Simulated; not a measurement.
# Levels of theory for the phonons of LiY (built on the sites of a database entry of ScAg)

Aim: how much do the phonons of LiY (built on the sites of a database entry of ScAg) hang on the functional and the potentials, and what does each cost?

Method: DFT PBEsol, scalar-relativistic, plane waves, PAW, in the first sound run; inputs show where later runs differ.

Most raw output is cut from this account.

The structure was built from a prototype and need not be the compound's stable phase.

### 1. Set-up

Symmetry: Pm-3m, No. 221, cubic system. The conventional cell has a = 3.521 Å, b = 3.521 Å, c = 3.521 Å, α = 90.00°, β = 90.00°, γ = 90.00°. Y has 8 Li at 3.05 Å nearest. Nearest to Li lie 8 Y at 3.05 Å. Farther neighbours are not listed.

### 2. Bringing the structure to rest

The cell and atoms are relaxed, since residual forces and stress would shift the frequencies.

The input, input.yaml:

```yaml
crystal:
  lattice:
    - [3.5208, 0.0, 0.0]
    - [0.0, 3.5208, 0.0]
    - [0.0, 0.0, 3.5208]
  atoms:
    - { symbol: "Y", position: [0.5, 0.5, 0.5] }
    - { symbol: Li, position: [0.0, 0.0, 0.0] }
kpoints:
  mp_grid: { grid: [12, 12, 12] }
hamiltonian:
  xc: pbesol
scf:
  occupations: { method: gaussian, width: 0.1 }
output:
  forces: true
  stress: true
  eigenvalues: true
relax:
  adjacent_minimum: "off"
  f_tol: 0.005
  max_steps: 80
  cell: { stress_tol: 0.05 }
```

Command:

```
> dft run input.yaml --threads 8 --pin off --max-ram 14336MiB --backend cpu --events-out ev --progress --plain --runs-dir out
```

Wall time 1.5 s (8 threads of Arm Neoverse V2, shared host); peak memory 0.39 GiB; 8.8 s of CPU time.

The steps of the relaxation:

```
step  energy less that of the first step (eV)  largest force component (eV/Å)  pressure (GPa)  volume (Å³)
   1                                   0.0000                          0.0000            5.44        43.64
   2                                  -0.0961                          0.0000           -0.28        50.34
   3                                  -0.0965                          0.0000           -0.04        49.97
  4*                                  -0.0966                          0.0000           -0.04        49.97
```

Relaxation steps marked * repeat the geometry before them on a plane-wave basis chosen anew for their cell, so energy and pressure can jump there.

Forces are held to the 48 operations that the run works with; a distortion that breaks them can't arise in this run.

```
conventional cell, symmetrised  before  after   change
                         a (Å)   3.521  3.683   +4.6 %
                         b (Å)   3.521  3.683   +4.6 %
                         c (Å)   3.521  3.683   +4.6 %
              volume (Å³/atom)   21.82  24.98  +14.5 %
```

The relaxed structure:

```xyz
2
Lattice="3.6833 0.0000 0.0000 0.0000 3.6833 0.0000 0.0000 0.0000 3.6833" Properties=species:S:1:pos:R:3 pbc="T T T"
Y     1.8416    1.8416    1.8416
Li    0.0000    0.0000    0.0000
```

This step gave:

```yaml
pressure: -0.04259 GPa
volume_per_atom: 24.98 Å³
gap_on_the_k_mesh: 0 eV
```

In this step the volume went from 21.82 to 24.98 Å³/atom.

### 3. Relaxation

The relaxation is repeated from its end on the same settings, as a check that it has come to rest.

Changes to input.yaml since step 2:

```diff
@@ -2,5 +2,5 @@
   lattice:
-    - [3.5208, 0.0, 0.0]
-    - [0.0, 3.5208, 0.0]
-    - [0.0, 0.0, 3.5208]
+    - [3.6832924122, 0.0, 0.0]
+    - [0.0, 3.6832924122, 0.0]
+    - [0.0, 0.0, 3.6832924122]
   atoms:
```

The job ended after 0.96 s (8 threads; peak memory 0.39 GiB; 5.4 s of CPU time).

Little changed from the start: no atom moved by 0.005 Å and no cell edge by 0.1 %.

In this step the volume went from 24.98 to 24.98 Å³/atom.

### 4. Relaxing to small forces for the phonons

Phonons need a cell at rest on their own settings, so the relaxation is repeated with tight tolerances on forces and stress, using the mesh and the filling of the phonon run that follows.

input.yaml, the sections that differ from step 3:

```yaml
scf:
  occupations: { method: methfessel_paxton, width: 0.2 }
relax:
  adjacent_minimum: "off"
  f_tol: 0.001
  max_steps: 60
  cell: { stress_tol: 0.01 }
# crystal, kpoints, hamiltonian, output: as in step 3
```

The job ended after 1.3 s (8 threads; peak memory 0.39 GiB).

Little changed from the start: no atom moved by 0.005 Å and no cell edge by 0.1 %.

This step gave:

```yaml
pressure: 0.007475 GPa
volume_per_atom: 24.95 Å³
```

The forces vanish by symmetry and the pressure is 0.007 GPa, within the tolerances set. The cell now holds 24.95 Å³/atom.

### 5. Phonons at this level, cutoff 420 eV, level PBEsol, PAW

Phonons at the base level, against which the other rungs are read.

The input, input.yaml:

```yaml
crystal:
  lattice:
    - [3.6816033928, 0.0, 0.0]
    - [0.0, 3.6816033928, 0.0]
    - [0.0, 0.0, 3.6816033928]
  atoms:
    - { symbol: "Y", position: [0.5, 0.5, 0.5] }
    - { symbol: Li, position: [0.0, 0.0, 0.0] }
kpoints:
  mp_grid: { grid: [12, 12, 12] }
hamiltonian:
  xc: pbesol
scf:
  occupations: { method: methfessel_paxton, width: 0.2 }
output:
  eigenvalues: true
phonons:
  method: dfpt
  qmesh: [2, 2, 2]
  temperatures: { t_max: 1000, t_step: 50 }
  qpath:
    path:
      - [[0.0, 0.0, 0.0], [0.0, 0.5, 0.0], [0.5, 0.5, 0.0], [0.0, 0.0, 0.0], [0.5, 0.5, 0.5], [0.0, 0.5, 0.0]]
      - [[0.5, 0.5, 0.5], [0.5, 0.5, 0.0]]
    npoints: 10
```

It took 17 s on 8 threads; peak memory 0.76 GiB; 2 min of CPU time.

Numbers from this step:

| Quantity | Value |
| --- | --- |
| sum-rule residual before enforcement | 3.97e-5 eV/Å² |
| lowest frequency on the path | 0 cm⁻¹ |
| point group | m-3m |
| highest frequency on the path or at a solved wavevector | 344.6 cm⁻¹ |
| mean frequency | 191.1 cm⁻¹ |
| Debye temperature (second moment) | 412 K |
| logarithmic mean frequency | 153.4 cm⁻¹ |
| highest optical mode at the zone centre (no LO-TO term) | 331.6 cm⁻¹ |
| lowest optical zone-centre mode | 331.6 cm⁻¹ |
| lowest mode on the q mesh (acoustic modes at Γ apart) | 63.44 cm⁻¹ |
| zero-point energy per atom | 35.53 meV |
| heat capacity at 300 K | 22.81 J/(mol atoms K) |
| vibrational entropy at 300 K | 33.73 J/(mol atoms K) |
| edges of the widest gap between branches, on path and mesh | 133.1, 262 cm⁻¹ |

Patterns of degenerate modes are one choice out of their space. Modes at Γ, with each element's share of the kinetic energy:

```
mode  frequency (cm⁻¹)  symmetry  Y %  Li %
   1               0.0  acoustic   93     7
   2               0.0  acoustic   93     7
   3               0.0  acoustic   93     7
   4             331.6       T1u    7    93
   5             331.6       T1u    7    93
   6             331.6       T1u    7    93
```

Displacements in mode 6 (331.6 cm⁻¹), the largest set to 1:
```
Y1   0.00  0.00 -0.08
Li2  0.00  0.00  1.00
```

Interpolated from a 2×2×2 q mesh, rough between the solved points. The phonon branches at the labelled points (cm⁻¹):

```
    point  branch 1  branch 2  branch 3  branch 4  branch 5  branch 6
        Γ         0         0         0       332       332       332
  halfway        59        59        59       307       328       328
        X        84        84        92       277       323       323
  halfway        74        79        85       274       298       334
        M        63        73        73       271       271       345
  halfway        50        67        88       298       306       331
        Γ         0         0         0       332       332       332
  halfway        77        77        94       299       304       304
        R       133       133       133       262       262       262
  halfway        87        97        98       271       301       303
        X        84        84        92       277       323       323
jump to R       133       133       133       262       262       262
  halfway       104       106       106       267       267       306
        M        63        73        73       271       271       345
```

Acoustic zeros apart, the lowest mode solved is real, 63.4 cm⁻¹.

### 6. Relaxation at the next level, cutoff 420 eV, level LDA, PAW

LDA is the simplest rung. It overbinds, so a smaller cell is to be expected. The cell is relaxed at this level first, starting from the base cell; the level goes from PBEsol, PAW to LDA, PAW.

This step: DFT LDA, scalar-relativistic, plane waves, PAW.

input.yaml, the sections that differ from step 5:

```yaml
hamiltonian:
  xc: lda
output:
  forces: true
  stress: true
  eigenvalues: true
relax:
  adjacent_minimum: "off"
  f_tol: 0.001
  max_steps: 60
  cell: { stress_tol: 0.01 }
# crystal, kpoints, scf: as in step 5
# phonons: removed
```

Run time: 1.9 s. Hardware: 8 threads; peak memory 0.39 GiB; 12 s of CPU time.

Step by step:

```
step  energy less that of the first step (eV)  largest force component (eV/Å)  pressure (GPa)  volume (Å³)
   1                                   0.0000                          0.0000           -1.47        49.90
   2                                  -0.0103                          0.0000            0.32        47.24
   3                                  -0.0107                          0.0000           -0.02        47.69
   4                                  -0.0107                          0.0000            0.00        47.66
  5*                                  -0.0106                          0.0000            0.00        47.66
```

Relaxation steps marked * repeat the geometry before them on a plane-wave basis chosen anew for their cell, so energy and pressure can jump there.

Forces are held to the 48 operations that the run works with; a distortion that breaks them can't arise in this run.

```
conventional cell, symmetrised  before  after  change
                         a (Å)   3.682  3.626  -1.5 %
                         b (Å)   3.682  3.626  -1.5 %
                         c (Å)   3.682  3.626  -1.5 %
              volume (Å³/atom)   24.95  23.83  -4.5 %
```

The relaxed structure:

```cif
data_structure
_symmetry_space_group_name_H-M 'P 1'
_symmetry_Int_Tables_number 1
_cell_length_a 3.6257
_cell_length_b 3.6257
_cell_length_c 3.6257
_cell_angle_alpha 90.000
_cell_angle_beta 90.000
_cell_angle_gamma 90.000
_cell_volume 47.66
loop_
_atom_site_label
_atom_site_type_symbol
_atom_site_fract_x
_atom_site_fract_y
_atom_site_fract_z
_atom_site_occupancy
Y1 Y 0.50000 0.50000 0.50000 1
Li2 Li 0.00000 0.00000 0.00000 1
```

Numbers from this step:

* pressure: 9.17e-4 GPa
* volume per atom: 23.83 Å³

The volume is 23.83 Å³/atom, -4.5 % against the base level.

### 7. Phonons at this level, cutoff 420 eV, level LDA, PAW

Phonons at this level's own cell.

The input, input.yaml:

```yaml
crystal:
  lattice:
    - [3.6257440071, 0.0, 0.0]
    - [0.0, 3.6257440071, 0.0]
    - [0.0, 0.0, 3.6257440071]
  atoms:
    - { symbol: "Y", position: [0.5, 0.5, 0.5] }
    - { symbol: Li, position: [0.0, 0.0, 0.0] }
kpoints:
  mp_grid: { grid: [12, 12, 12] }
hamiltonian:
  xc: lda
scf:
  occupations: { method: methfessel_paxton, width: 0.2 }
output:
  eigenvalues: true
phonons:
  method: dfpt
  qmesh: [2, 2, 2]
  temperatures: { t_max: 1000, t_step: 50 }
  qpath:
    path:
      - [[0.0, 0.0, 0.0], [0.0, 0.5, 0.0], [0.5, 0.5, 0.0], [0.0, 0.0, 0.0], [0.5, 0.5, 0.5], [0.0, 0.5, 0.0]]
      - [[0.5, 0.5, 0.5], [0.5, 0.5, 0.0]]
    npoints: 10
```

Elapsed: 17 s, on 8 threads; peak memory 0.73 GiB; 2 min of CPU time.

The highest optical mode at the zone centre (no LO-TO term) is 337.8 cm⁻¹, +6.2 cm⁻¹ against the base run, at a volume -4.5 % from the base. Acoustic zeros apart, the lowest mode solved is real, 65.7 cm⁻¹.

### 8. Relaxation at the next level, cutoff 420 eV, level PBE, PAW

PBE is the common GGA; it tends to give cells a little large. The cell is relaxed at this level first, starting from the base cell; the level goes from PBEsol, PAW to PBE, PAW.

This step: DFT PBE, scalar-relativistic, plane waves, PAW.

input.yaml, the sections that differ from step 7:

```yaml
crystal:
  lattice:
    - [3.6816033928, 0.0, 0.0]
    - [0.0, 3.6816033928, 0.0]
    - [0.0, 0.0, 3.6816033928]
  atoms:
    - { symbol: "Y", position: [0.5, 0.5, 0.5] }
    - { symbol: Li, position: [0.0, 0.0, 0.0] }
hamiltonian:
  xc: pbe
output:
  forces: true
  stress: true
  eigenvalues: true
relax:
  adjacent_minimum: "off"
  f_tol: 0.001
  max_steps: 60
  cell: { stress_tol: 0.01 }
# kpoints, scf: as in step 7
# phonons: removed
```

It took 1.7 s on 8 threads; peak memory 0.4 GiB.

The steps of the relaxation:

```
step  energy less that of the first step (eV)  largest force component (eV/Å)  pressure (GPa)  volume (Å³)
   1                                   0.0000                          0.0000            1.12        49.90
   2                                  -0.0056                          0.0000           -0.22        51.99
   3                                  -0.0058                          0.0000           -0.01        51.63
  4*                                  -0.0058                          0.0000           -0.01        51.63
```

Relaxation steps marked * repeat the geometry before them on a plane-wave basis chosen anew for their cell, so energy and pressure can jump there.

Forces are held to the 48 operations that the run works with; a distortion that breaks them can't arise in this run.

```
conventional cell, symmetrised  before  after  change
                         a (Å)   3.682  3.724  +1.1 %
                         b (Å)   3.682  3.724  +1.1 %
                         c (Å)   3.682  3.724  +1.1 %
              volume (Å³/atom)   24.95  25.82  +3.5 %
```

The relaxed structure:

```cif
data_structure
_symmetry_space_group_name_H-M 'P 1'
_symmetry_Int_Tables_number 1
_cell_length_a 3.7237
_cell_length_b 3.7237
_cell_length_c 3.7237
_cell_angle_alpha 90.000
_cell_angle_beta 90.000
_cell_angle_gamma 90.000
_cell_volume 51.63
loop_
_atom_site_label
_atom_site_type_symbol
_atom_site_fract_x
_atom_site_fract_y
_atom_site_fract_z
_atom_site_occupancy
Y1 Y 0.50000 0.50000 0.50000 1
Li2 Li 0.00000 0.00000 0.00000 1
```

The volume is 25.82 Å³/atom, +3.5 % against the base level.

### 9. Phonons at this level, cutoff 420 eV, level PBE, PAW

The input, input.yaml:

```yaml
crystal:
  lattice:
    - [3.7237003005, 0.0, 0.0]
    - [0.0, 3.7237003005, 0.0]
    - [0.0, 0.0, 3.7237003005]
  atoms:
    - { symbol: "Y", position: [0.5, 0.5, 0.5] }
    - { symbol: Li, position: [0.0, 0.0, 0.0] }
kpoints:
  mp_grid: { grid: [12, 12, 12] }
hamiltonian:
  xc: pbe
scf:
  occupations: { method: methfessel_paxton, width: 0.2 }
output:
  eigenvalues: true
phonons:
  method: dfpt
  qmesh: [2, 2, 2]
  temperatures: { t_max: 1000, t_step: 50 }
  qpath:
    path:
      - [[0.0, 0.0, 0.0], [0.0, 0.5, 0.0], [0.5, 0.5, 0.0], [0.0, 0.0, 0.0], [0.5, 0.5, 0.5], [0.0, 0.5, 0.0]]
      - [[0.5, 0.5, 0.5], [0.5, 0.5, 0.0]]
    npoints: 10
```

Run time: 18 s. Hardware: 8 threads; peak memory 0.78 GiB.

The highest optical mode at the zone centre (no LO-TO term) is 323.0 cm⁻¹, -8.6 cm⁻¹ against the base run, at a volume +3.5 % from the base. Acoustic zeros apart, the lowest mode solved is real, 60.8 cm⁻¹.

### 10. Relaxation at the next level, cutoff 420 eV, level PBE+D4, PAW

PBE is the common GGA; it tends to give cells a little large. A dispersion correction is added, which pulls weakly bound parts together and so changes the cell and the soft modes. The cell is relaxed at this level first, starting from the base cell; the level goes from PBEsol, PAW to PBE+D4, PAW. More than one thing changes, so a shift can't be laid on one alone.

This step: DFT PBE+D4, scalar-relativistic, plane waves, PAW.

input.yaml, the sections that differ from step 9:

```yaml
crystal:
  lattice:
    - [3.6816033928, 0.0, 0.0]
    - [0.0, 3.6816033928, 0.0]
    - [0.0, 0.0, 3.6816033928]
  atoms:
    - { symbol: "Y", position: [0.5, 0.5, 0.5] }
    - { symbol: Li, position: [0.0, 0.0, 0.0] }
hamiltonian:
  xc: pbe
  dispersion: d4
output:
  forces: true
  stress: true
  eigenvalues: true
relax:
  adjacent_minimum: "off"
  f_tol: 0.001
  max_steps: 60
  cell: { stress_tol: 0.01 }
# kpoints, scf: as in step 9
# phonons: removed
```

The job ended after 1.7 s (8 threads; peak memory 0.39 GiB).

Step by step:

```
step  energy less that of the first step (eV)  largest force component (eV/Å)  pressure (GPa)  volume (Å³)
   1                                   0.0000                          0.0000            0.37        49.90
   2                                  -0.0006                          0.0000           -0.08        50.59
   3                                  -0.0006                          0.0000            0.00        50.47
  4*                                  -0.0007                          0.0000            0.00        50.47
```

Relaxation steps marked * repeat the geometry before them on a plane-wave basis chosen anew for their cell, so energy and pressure can jump there.

The run keeps the 48 symmetry operations that it works with, so distortions that break them were not tested.

```
conventional cell, symmetrised  before  after  change
                         a (Å)   3.682  3.696  +0.4 %
                         b (Å)   3.682  3.696  +0.4 %
                         c (Å)   3.682  3.696  +0.4 %
              volume (Å³/atom)   24.95  25.23  +1.1 %
```

Final coordinates:

```
Y Li
1.0
     3.69554    0.00000    0.00000
     0.00000    3.69554    0.00000
     0.00000    0.00000    3.69554
Y Li
1 1
Direct
  0.50000 0.50000 0.50000
  0.00000 0.00000 0.00000
```

The volume is 25.23 Å³/atom, +1.1 % against the base level.

The cell grew by 1.1 % in volume.

### 11. Phonons at this level, cutoff 420 eV, level PBE+D4, PAW

input.yaml, the sections that differ from step 10:

```yaml
crystal:
  lattice:
    - [3.6955372688, 0.0, 0.0]
    - [0.0, 3.6955372688, 0.0]
    - [0.0, 0.0, 3.6955372688]
  atoms:
    - { symbol: "Y", position: [0.5, 0.5, 0.5] }
    - { symbol: Li, position: [0.0, 0.0, 0.0] }
output:
  eigenvalues: true
phonons:
  method: dfpt
  qmesh: [2, 2, 2]
  temperatures: { t_max: 1000, t_step: 50 }
  qpath:
    path:
      - [[0.0, 0.0, 0.0], [0.0, 0.5, 0.0], [0.5, 0.5, 0.0], [0.0, 0.0, 0.0], [0.5, 0.5, 0.5], [0.0, 0.5, 0.0]]
      - [[0.5, 0.5, 0.5], [0.5, 0.5, 0.0]]
    npoints: 10
# kpoints, hamiltonian, scf: as in step 10
# relax: removed
```

It took 18 s on 8 threads; peak memory 0.76 GiB.

The highest optical mode at the zone centre (no LO-TO term) is 330.5 cm⁻¹, -1.1 cm⁻¹ against the base run, at a volume +1.1 % from the base. Acoustic zeros apart, the lowest mode solved is real, 61.3 cm⁻¹.

### 12. Relaxation at the next level, cutoff 1006.82 eV, level PBEsol, PseudoDojo NC

Norm-conserving potentials of the PseudoDojo family are used (some regenerated from its inputs), which need a higher cutoff. With all else kept, this tests the treatment of the core. The cell is relaxed at this level first, starting from the base cell; the level goes from PBEsol, PAW to PBEsol, PseudoDojo NC, with a cutoff of 1007 eV.

This step: DFT PBEsol, scalar-relativistic, plane waves, PseudoDojo norm-conserving pseudopotentials.

The input, input.yaml:

```yaml
crystal:
  lattice:
    - [3.6816033928, 0.0, 0.0]
    - [0.0, 3.6816033928, 0.0]
    - [0.0, 0.0, 3.6816033928]
  atoms:
    - { symbol: "Y", position: [0.5, 0.5, 0.5] }
    - { symbol: Li, position: [0.0, 0.0, 0.0] }
kpoints:
  mp_grid: { grid: [12, 12, 12] }
hamiltonian:
  xc: pbesol
  pseudopotentials: { kind: nc, accuracy: standard }
scf:
  occupations: { method: methfessel_paxton, width: 0.2 }
output:
  forces: true
  stress: true
  eigenvalues: true
relax:
  adjacent_minimum: "off"
  f_tol: 0.001
  max_steps: 60
  cell: { stress_tol: 0.01 }
```

Run time: 2.9 s. Hardware: 8 threads; peak memory 0.53 GiB; 21 s of CPU time.

Little changed from the start: no atom moved by 0.005 Å and no cell edge by 0.1 %.

The volume is 24.98 Å³/atom, +0.1 % against the base level.

[end of part 1 of 2]

[Logs are printed without paths, hosts, clocks, repeated set-up lines and the standing remarks that a program may print on its own settings, such as how far it seeks lower states.]

[Hosts, paths, dates, database ids (printed as entryN), source tags and the programs' standing remarks are cut or masked in the printed files.]
